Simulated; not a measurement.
Computed results, one entry a study.

```cif
data_osau
_symmetry_space_group_name_H-M 'P 1'
_symmetry_Int_Tables_number 1
_cell_length_a 2.7382
_cell_length_b 2.7382
_cell_length_c 37.0736
_cell_angle_alpha 90.000
_cell_angle_beta 90.000
_cell_angle_gamma 120.000
_cell_volume 240.74
loop_
_atom_site_label
_atom_site_type_symbol
_atom_site_fract_x
_atom_site_fract_y
_atom_site_fract_z
_atom_site_occupancy
Au1 Au 0.00000 0.00000 0.14460 1
Os2 Os 0.33333 0.66667 0.21095 1
Os3 Os 0.66667 0.33333 0.26477 1
Au4 Au 0.00000 0.00000 0.33112 1
_calc_subject 'Au-Os-Os-Au stack of (111) layers: Migdal–Eliashberg transition temperature'
_calc_method 'DFT PBEsol, scalar-relativistic, plane waves, PAW; PAW set soft_1'
_calc_program 'unnamed code'
_calc_settings_of_one_run 'cutoff 420 eV, 12×12×1 k-mesh, Methfessel-Paxton occupations, smearing width 0.2 eV, 18×18×1 scattering mesh, 3×3×1 q-mesh, PAW set soft 1'
_calc_cost '9 runs, 33 min in all on 4 threads of Arm Neoverse V1, shared host (the runs of this entry)'
_calc_notes 'Values taken over the cell’s volume include its vacuum. The program’s warnings: symmetry narrowed by fft grid. No spin–orbit coupling, which matters for Au and Os. The structure is a hand-built model. By the run’s own test the transition temperature is not converged in the fine mesh. The run’s transport test calls it not converged in the mesh; ρ(300 K) moves by 9 % in the component that moves most. μ* is a typed number, phonons are harmonic, and spin fluctuations are left out; at μ* = 0.13 McMillan’s formula turns 1 % in λ into about 11 % in Tc.'
_calc_meshes 'q 3×3×1, k 12×12×1, scattering 18×18×1'
_calc_coupling_constant_lambda '0.343'
_calc_log_mean_phonon_energy_omega_log '14.9 meV'
_calc_allen_dynes_tc_at_mu_star_0p1 '0.268 K'
_calc_allen_dynes_tc_at_mu_star_0p13 '0.0776 K'
_calc_anisotropic_eliashberg_tc_at_mu_star_0p1 '0.842 K'
_calc_anisotropic_eliashberg_tc_at_mu_star_0p13 '0.525 K'
```

[Logs are printed without paths, hosts, clocks, repeated set-up lines and the standing remarks that a program may print on its own settings, such as how far it seeks lower states.]

[Hosts, paths, dates, database ids (printed as entryN), source tags and the programs' standing remarks are cut or masked in the printed files.]
